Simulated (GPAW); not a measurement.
# Zr2NOS MXene monolayer: work function by functional and basis

Aim: the work function of both faces of Zr2NOS MXene monolayer, and its spread over functionals and bases.

Calculated with GPAW 26.7.0; GPAW, PAW setups; layer in a repeated cell with vacuum, relaxation of atoms and in-plane cell, in the first sound run; inputs show where later runs differ.

This is a report of a sequence of runs, with most program output left out.

### 1. Starting point

The cell holds 5 atoms: 1 S, 2 Zr, 1 N and 1 O. Cell: a = 3.217 Å, b = 3.217 Å, c = 19.637 Å, α = 90.0°, β = 90.0°, γ = 120.0°. Vacuum lies along c.

Structure file:

```cif
data_structure
_symmetry_space_group_name_H-M 'P 1'
_symmetry_Int_Tables_number 1
_cell_length_a 3.2175
_cell_length_b 3.2175
_cell_length_c 19.6365
_cell_angle_alpha 90.000
_cell_angle_beta 90.000
_cell_angle_gamma 120.000
_cell_volume 176.05
loop_
_atom_site_label
_atom_site_type_symbol
_atom_site_fract_x
_atom_site_fract_y
_atom_site_fract_z
_atom_site_occupancy
S1 S 0.33333 0.66667 0.35648 1
Zr2 Zr 0.66667 0.33333 0.45093 1
N3 N 0.00000 0.00000 0.51558 1
Zr4 Zr 0.33333 0.66667 0.58023 1
O5 O 0.66667 0.33333 0.64352 1
```

### 2. Relaxation

The atoms are relaxed first, since the surface dipole, and with it the work function, follows the positions of the outer layers.

Input file run.py:

```python
import json
import numpy as np
from ase import Atoms
from ase.filters import FrechetCellFilter
from ase.optimize import BFGS
from gpaw import GPAW, PW

slab = Atoms(
    ['S', 'Zr', 'N', 'Zr', 'O'],
    positions=[
        [-0.00000, 1.85762, 7.00000],
        [1.60875, 0.92881, 8.85468],
        [0.00000, 0.00000, 10.12422],
        [-0.00000, 1.85762, 11.39376],
        [1.60875, 0.92881, 12.63653]],
    cell=[[3.2175, 0.0, 0.0], [-1.60875, 2.78644, 0.0], [0.0, 0.0, 19.6365]],
    pbc=[True, True, True])

slab.calc = GPAW(mode=PW(600), xc='PBE', kpts={'size': (12, 12, 1), 'gamma': True},
                 occupations={'name': 'fermi-dirac', 'width': 0.05}, nbands='160%',
                 convergence={'density': 1e-05}, maxiter=200,
                 symmetry={'tolerance': 1e-3}, txt='slab.txt')
result = {}
# The in-plane cell is free; stress needs a cell that repeats along all three vectors
path = []
opt = BFGS(FrechetCellFilter(slab, mask=[1, 1, 0, 0, 0, 1]), maxstep=0.2)
opt.attach(lambda: path.append((slab.get_potential_energy(), slab.positions.tolist(), slab.get_forces().tolist())))
result['relaxed'] = bool(opt.run(fmax=0.02, steps=45))
result['path'] = path
result['cell'] = slab.cell.tolist()
print('in-plane lattice', slab.cell.cellpar().round(4)[[0, 1, 5]])
energy = slab.get_potential_energy()
fermi = slab.calc.get_fermi_level()
v = slab.calc.get_electrostatic_potential().mean((0, 1)) - fermi
n = slab.calc.get_pseudo_density().mean((0, 1))
L = slab.cell[2, 2]
z = np.arange(len(v)) * L / len(v)
low, high = slab.positions[:, 2].min(), slab.positions[:, 2].max()
below, above = np.interp([low - 4.8, high + 4.8], z, v)
slopes = [np.interp(x, z, np.gradient(v, z)) for x in (low - 4.8, high + 4.8)]
eps = np.array([[slab.calc.get_eigenvalues(k, s) for k in range(len(slab.calc.get_ibz_k_points()))]
                for s in range(slab.calc.get_number_of_spins())]) - fermi
top, bottom = eps[eps < 0].max(), eps[eps > 0].min()
dipole = slab.get_dipole_moment()[2]
print(f'energy {energy:.4f} eV, Fermi level {fermi:.4f} eV, dipole {dipole:.5f} e A')
print(f'potential 4.8 A off the faces, from the Fermi level: lower {below:.4f} eV, upper {above:.4f} eV')
print(f'slope of the potential there: lower {slopes[0]:.5f}, upper {slopes[1]:.5f} eV/A')
print(f'nearest levels on the mesh: {top:.4f} and {bottom:.4f} eV')
print('magnetic moment', round(slab.get_magnetic_moment(), 3))
result.update(energy=energy, fermi=fermi, dipole=dipole, below=below, above=above, slopes=slopes, edges=[top, bottom],
              z=z.tolist(), v=v.tolist(), n=n.tolist(), positions=slab.positions.tolist(),
              forces=slab.get_forces(apply_constraint=False).tolist(), moments=slab.get_magnetic_moments().tolist())
json.dump(result, open('result.json', 'w'))
```

On the command line:

```
$ OMP_NUM_THREADS=1 OPENBLAS_NUM_THREADS=1 python run.py
```

Wall time 17 min (1 thread of Arm Neoverse V1, shared host); peak memory 0.6 GiB.

Numbers from this step:

```yaml
dipole_along_the_normal: 0.09022 e·Å
levels_nearest_the_fermi_level_on_the_mesh: -0.004461, 0.03553 eV from the Fermi level
```

The electrostatic potential energy of an electron (without an applied field's), less the Fermi level, planar mean oscillates, so the rows of the table below give means over windows of 1 Å about each position, cut where the curve ends. Its maxima inside the range that stand out by 2 % of the span (Å: eV): 7.9: -5.26, 9.7: -5.88, 10.6: -7.08. Its minima: 7.2: -16.8, 8.8: -21.8, 10.2: -11.9, 11.5: -22.5.

Table of electrostatic potential energy of an electron (without an applied field's), less the Fermi level, planar mean by z; means over each step:

z (Å), electrostatic potential energy of an electron (without an applied field's), less the Fermi level, planar mean (eV) and a bar from the least value:
```
        0        5.1 ##############################
        1        5.2 ##############################
        2        5.3 ##############################
        3        5.4 ##############################
        4        5.5 ##############################
        5        5.5 ##############################
        6        4.0 ############################
        7      -10.3 #########
        8       -8.7 ###########
        9      -16.8 
       10       -8.6 ###########
       11      -14.0 ####
       12      -15.7 #
       13       -0.3 ######################
       14        4.5 #############################
       15        4.7 #############################
       16        4.8 #############################
       17        4.9 #############################
       18        5.0 #############################
       19        5.1 #############################
```

The pseudo valence density, planar mean by z:

```csv
z (Å),"pseudo valence density, planar mean (e/Å³)"
0.00,0
0.53,0
1.05,0
1.58,0
2.10,0
2.63,1.6e-6
3.16,7.6e-6
3.68,3.8e-5
4.21,2.0e-4
4.73,0.00106
5.26,0.00577
5.79,0.0320
6.31,0.158
6.84,0.390
7.36,0.440
7.89,0.423
8.42,0.705
8.94,1.04
9.47,0.458
9.99,0.611
10.52,0.555
11.05,0.659
11.57,1.14
12.10,0.818
12.62,0.672
13.15,0.131
13.68,0.0192
14.20,0.00306
14.73,5.2e-4
15.25,8.9e-5
15.78,1.6e-5
16.31,3.0e-6
16.83,0
17.36,0
17.88,0
18.41,0
18.94,0
19.46,0
```

The relaxation lowered the energy of the cell by 0.945 eV (energies extrapolated to zero smearing; the optimiser's log prints free energies). The largest force left on a free atom is 0.017 eV/Å.

### 3. The slab's potential

The work function is the vacuum plateau of the electrostatic potential less the Fermi level; a dipole layer lets the two faces have plateaus of their own.

This step: GPAW, PAW setups; slab in vacuum (GPAW 26.7.0).

The cell differs from the one that the last finished run ended in (c 19.637 → 19.233 Å).

run.py: that of step 2 with these lines changed.

```diff
@@ -3,4 +3,2 @@
 from ase import Atoms
-from ase.filters import FrechetCellFilter
-from ase.optimize import BFGS
 from gpaw import GPAW, PW
@@ -10,23 +8,16 @@
     positions=[
-        [-0.00000, 1.85762, 7.00000],
-        [1.60875, 0.92881, 8.85468],
-        [0.00000, 0.00000, 10.12422],
-        [-0.00000, 1.85762, 11.39376],
-        [1.60875, 0.92881, 12.63653]],
-    cell=[[3.2175, 0.0, 0.0], [-1.60875, 2.78644, 0.0], [0.0, 0.0, 19.6365]],
-    pbc=[True, True, True])
+        [-0.00000, 1.90784, 7.00000],
+        [1.65224, 0.95392, 8.61829],
+        [-0.00000, -0.00000, 9.99100],
+        [0.00000, 1.90784, 11.29277],
+        [1.65224, 0.95392, 12.23348]],
+    cell=[[3.30448, -0.0, 0.0], [-1.65224, 2.86177, 0.0], [0.0, 0.0, 19.2335]],
+    pbc=[True, True, False])
 
-slab.calc = GPAW(mode=PW(600), xc='PBE', kpts={'size': (12, 12, 1), 'gamma': True},
+slab.calc = GPAW(mode=PW(500), xc='PBE', kpts={'size': (12, 12, 1), 'gamma': True},
                  occupations={'name': 'fermi-dirac', 'width': 0.05}, nbands='160%',
                  convergence={'density': 1e-05}, maxiter=200,
+                 poissonsolver={'dipolelayer': 'xy'},
                  symmetry={'tolerance': 1e-3}, txt='slab.txt')
 result = {}
-# The in-plane cell is free; stress needs a cell that repeats along all three vectors
-path = []
-opt = BFGS(FrechetCellFilter(slab, mask=[1, 1, 0, 0, 0, 1]), maxstep=0.2)
-opt.attach(lambda: path.append((slab.get_potential_energy(), slab.positions.tolist(), slab.get_forces().tolist())))
-result['relaxed'] = bool(opt.run(fmax=0.02, steps=45))
-result['path'] = path
-result['cell'] = slab.cell.tolist()
-print('in-plane lattice', slab.cell.cellpar().round(4)[[0, 1, 5]])
 energy = slab.get_potential_energy()
```

Run time: 82 s. Hardware: 1 thread; peak memory 0.26 GiB.

This step gave:

- dipole along the normal: 0.05991 e·Å
- levels nearest the Fermi level on the mesh: -0.003670, 0.03507 eV from the Fermi level
- upper work function: 4.527 eV
- lower work function: 5.672 eV

The electrostatic potential energy of an electron (without an applied field's), less the Fermi level, planar mean oscillates, so the rows of the table below give means over windows of 0.5 Å about each position, cut where the curve ends. Its maxima inside the range that stand out by 2 % of the span (Å: eV): 1.54: 5.67, 7.69: -5.23, 9.52: -5.84, 10.39: -7.16. Its minima: 7.02: -16.8, 8.66: -21.8, 10.00: -11.9, 11.25: -22.4.

Table of electrostatic potential energy of an electron (without an applied field's), less the Fermi level, planar mean by z; means over each step:

```csv
z (Å),"electrostatic potential energy of an electron (without an applied field's), less the Fermi level, planar mean (eV)"
0.0,5.31
0.5,5.64
1.0,5.67
1.5,5.67
2.0,5.67
2.5,5.67
3.0,5.67
3.5,5.67
4.0,5.67
4.5,5.65
5.0,5.59
5.5,5.25
6.0,3.54
6.5,-3.92
7.0,-14.8
7.5,-7.56
8.0,-9.25
8.5,-19.8
9.0,-14.9
9.5,-6.84
10.0,-10.4
10.5,-8.34
11.0,-17.6
11.5,-19.8
12.0,-13.3
12.5,-5.58
13.0,2.56
13.5,4.18
14.0,4.46
14.5,4.51
15.0,4.52
15.5,4.53
16.0,4.53
16.5,4.53
17.0,4.53
17.5,4.53
18.0,4.53
18.5,4.53
19.0,4.69
```

The pseudo valence density, planar mean oscillates, so the rows of the table below give means over windows of 1 Å about each position, cut where the curve ends. Its maxima inside the range that stand out by 2 % of the span (Å: e/Å³): 7.3: 0.467, 8.7: 1.13, 10.0: 0.630, 11.3: 1.16, 12.1: 0.875. Its minima: 7.7: 0.425, 9.4: 0.453, 10.6: 0.488, 11.9: 0.820.

Table of pseudo valence density, planar mean by z; means over each step:

z (Å), pseudo valence density, planar mean (e/Å³) and a bar:
```
        3       0.00 
        4       0.00 
        5       0.01 
        6       0.14 #####
        7       0.41 ##############
        8       0.59 #####################
        9       0.75 ###########################
       10       0.57 ####################
       11       0.83 ##############################
       12       0.84 ##############################
       13       0.19 #######
       14       0.01 
       15       0.00 
       16       0.00
```

Force by atom:

```csv
atom,x (eV/Å),y (eV/Å),z (eV/Å),size
S1,0.0000,0.0000,0.0131,0.0131
Zr2,0.0000,0.0000,-0.0238,0.0238
N3,0.0000,0.0000,-0.0109,0.0109
Zr4,0.0000,0.0000,-0.0107,0.0107
O5,0.0000,0.0000,0.0899,0.0899
```

The potential is flat to 3.1e-4 eV/Å where it is read, so the vacuum is wide enough.

### 4. Self-consistent run: xc = "revPBE"

The same geometry under revPBE, to see how far the functional moves the levels against the vacuum.

run.py: that of step 3 with these lines changed.

```diff
@@ -16,3 +16,3 @@
 
-slab.calc = GPAW(mode=PW(500), xc='PBE', kpts={'size': (12, 12, 1), 'gamma': True},
+slab.calc = GPAW(mode=PW(500), xc='revPBE', kpts={'size': (12, 12, 1), 'gamma': True},
                  occupations={'name': 'fermi-dirac', 'width': 0.05}, nbands='160%',
```

Wall time 83 s (1 thread); peak memory 0.26 GiB.

This step gave:

| Property | Result |
| --- | --- |
| dipole along the normal | 0.06294 e·Å |
| levels nearest the Fermi level on the mesh | -0.004347, 0.03533 eV from the Fermi level |
| upper work function | 4.374 eV |
| lower work function | 5.577 eV |

The electrostatic potential energy of an electron (without an applied field's), less the Fermi level, planar mean oscillates, so the rows of the table below give means over windows of 0.5 Å about each position, cut where the curve ends. Its maxima inside the range that stand out by 2 % of the span (Å: eV): 1.54: 5.58, 7.69: -5.30, 9.52: -5.92, 10.39: -7.25. Its minima: 7.02: -16.9, 8.66: -21.8, 10.00: -12.0, 11.25: -22.5.

Electrostatic potential energy of an electron (without an applied field's), less the Fermi level, planar mean against z; means over each step:

```csv
z (Å),"electrostatic potential energy of an electron (without an applied field's), less the Fermi level, planar mean (eV)"
0.0,5.20
0.5,5.54
1.0,5.58
1.5,5.58
2.0,5.58
2.5,5.58
3.0,5.58
3.5,5.58
4.0,5.57
4.5,5.56
5.0,5.49
5.5,5.16
6.0,3.46
6.5,-3.98
7.0,-14.9
7.5,-7.63
8.0,-9.32
8.5,-19.9
9.0,-14.9
9.5,-6.92
10.0,-10.5
10.5,-8.43
11.0,-17.7
11.5,-19.9
12.0,-13.4
12.5,-5.70
13.0,2.42
13.5,4.03
14.0,4.31
14.5,4.36
15.0,4.37
15.5,4.37
16.0,4.37
16.5,4.37
17.0,4.37
17.5,4.37
18.0,4.38
18.5,4.38
19.0,4.54
```

The pseudo valence density, planar mean oscillates, so the rows of the table below give means over windows of 0.5 Å about each position, cut where the curve ends. Its maxima inside the range that stand out by 2 % of the span (Å: e/Å³): 7.31: 0.467, 8.66: 1.13, 10.00: 0.629, 11.35: 1.16, 12.12: 0.874. Its minima: 7.69: 0.425, 9.42: 0.453, 10.58: 0.488, 11.92: 0.820.

The pseudo valence density, planar mean by z; means over each step:

```csv
z (Å),"pseudo valence density, planar mean (e/Å³)"
3.5,4.4e-5
4.0,2.0e-4
4.5,0.00101
5.0,0.00510
5.5,0.0254
6.0,0.121
6.5,0.317
7.0,0.402
7.5,0.447
8.0,0.519
8.5,0.979
9.0,0.739
9.5,0.502
10.0,0.608
10.5,0.534
11.0,0.848
11.5,1.02
12.0,0.840
12.5,0.590
13.0,0.148
13.5,0.0233
14.0,0.00419
14.5,7.4e-4
15.0,1.5e-4
15.5,3.2e-5
```

Force by atom:

```csv
atom,x (eV/Å),y (eV/Å),z (eV/Å),size
S1,0.000,0.000,-0.131,0.131
Zr2,0.000,0.000,-0.052,0.052
N3,0.000,0.000,-0.007,0.007
Zr4,0.000,0.000,-0.044,0.044
O5,0.000,0.000,0.306,0.306
```

The upper face's work function is 4.374 eV, against 4.527 eV in the first plane-wave PBE run at this geometry.

### 5. Self-consistent run: xc = "LDA"

The same geometry under LDA, to see how far the functional moves the levels against the vacuum.

run.py: that of step 4 with these lines changed.

```diff
@@ -16,3 +16,3 @@
 
-slab.calc = GPAW(mode=PW(500), xc='revPBE', kpts={'size': (12, 12, 1), 'gamma': True},
+slab.calc = GPAW(mode=PW(500), xc='LDA', kpts={'size': (12, 12, 1), 'gamma': True},
                  occupations={'name': 'fermi-dirac', 'width': 0.05}, nbands='160%',
```

Run time: 78 s. Hardware: 1 thread; peak memory 0.26 GiB.

Numbers from this step:

```yaml
dipole_along_the_normal: 0.05154 e·Å
levels_nearest_the_fermi_level_on_the_mesh: -0.03963, 0.001773 eV from the Fermi level
upper_work_function: 4.934 eV
lower_work_function: 5.919 eV
```

The electrostatic potential energy of an electron (without an applied field's), less the Fermi level, planar mean oscillates, so the rows of the table below give means over windows of 0.5 Å about each position, cut where the curve ends. Its maxima inside the range that stand out by 2 % of the span (Å: eV): 7.69: -4.95, 9.52: -5.51, 10.39: -6.82. Its minima: 7.02: -16.6, 8.66: -21.4, 10.00: -11.6, 11.25: -22.1.

The electrostatic potential energy of an electron (without an applied field's), less the Fermi level, planar mean by z; means over each step:

```csv
z (Å),"electrostatic potential energy of an electron (without an applied field's), less the Fermi level, planar mean (eV)"
0.0,5.61
0.5,5.89
1.0,5.92
1.5,5.92
2.0,5.92
2.5,5.92
3.0,5.92
3.5,5.92
4.0,5.92
4.5,5.90
5.0,5.83
5.5,5.49
6.0,3.75
6.5,-3.71
7.0,-14.5
7.5,-7.30
8.0,-8.94
8.5,-19.5
9.0,-14.5
9.5,-6.51
10.0,-10.0
10.5,-7.99
11.0,-17.2
11.5,-19.4
12.0,-13.0
12.5,-5.21
13.0,2.96
13.5,4.59
14.0,4.87
14.5,4.92
15.0,4.93
15.5,4.93
16.0,4.93
16.5,4.93
17.0,4.93
17.5,4.93
18.0,4.93
18.5,4.94
19.0,5.07
```

The upper face's work function is 4.934 eV, against 4.527 eV in the first plane-wave PBE run at this geometry.

### 6. Self-consistent run: xc = "vdW-DF2"

The same geometry under vdW-DF2, to see how far the functional moves the levels against the vacuum (the van der Waals functionals take revPBE setups).

run.py: that of step 5 with these lines changed.

```diff
@@ -16,3 +16,3 @@
 
-slab.calc = GPAW(mode=PW(500), xc='LDA', kpts={'size': (12, 12, 1), 'gamma': True},
+slab.calc = GPAW(mode=PW(500), xc='vdW-DF2', kpts={'size': (12, 12, 1), 'gamma': True},
                  occupations={'name': 'fermi-dirac', 'width': 0.05}, nbands='160%',
```

It took 4.3 min on 1 thread; peak memory 0.42 GiB.

This step gave:

```
dipole along the normal                    : 0.05526 e·Å
levels nearest the Fermi level on the mesh : -0.01376, 0.02995 eV from the Fermi level
upper work function                        : 4.953 eV
lower work function                        : 6.009 eV
```

The electrostatic potential energy of an electron (without an applied field's), less the Fermi level, planar mean oscillates, so the rows of the table below give means over windows of 1 Å about each position, cut where the curve ends. Its maxima inside the range that stand out by 2 % of the span (Å: eV): 7.7: -5.40, 9.5: -6.06, 10.4: -7.36. Its minima: 7.0: -16.8, 8.7: -22.1, 10.0: -12.1, 11.3: -22.8.

Table of electrostatic potential energy of an electron (without an applied field's), less the Fermi level, planar mean by z; means over each step:

```csv
z (Å),"electrostatic potential energy of an electron (without an applied field's), less the Fermi level, planar mean (eV)"
0,5.81
1,6.01
2,6.01
3,6.01
4,6.00
5,5.87
6,3.02
7,-11.5
8,-10.9
9,-14.8
10,-8.93
11,-16.8
12,-13.4
13,2.04
14,4.84
15,4.94
16,4.95
17,4.95
18,4.95
19,5.04
```

The upper face's work function is 4.953 eV, against 4.527 eV in the first plane-wave PBE run at this geometry.

(Part 1 of 2 ends here.)

[Logs are printed without paths, hosts, clocks, repeated set-up lines and the standing remarks that a program may print on its own settings, such as how far it seeks lower states.]

[Hosts, paths, dates, database ids (printed as entryN), source tags and the programs' standing remarks are cut or masked in the printed files.]
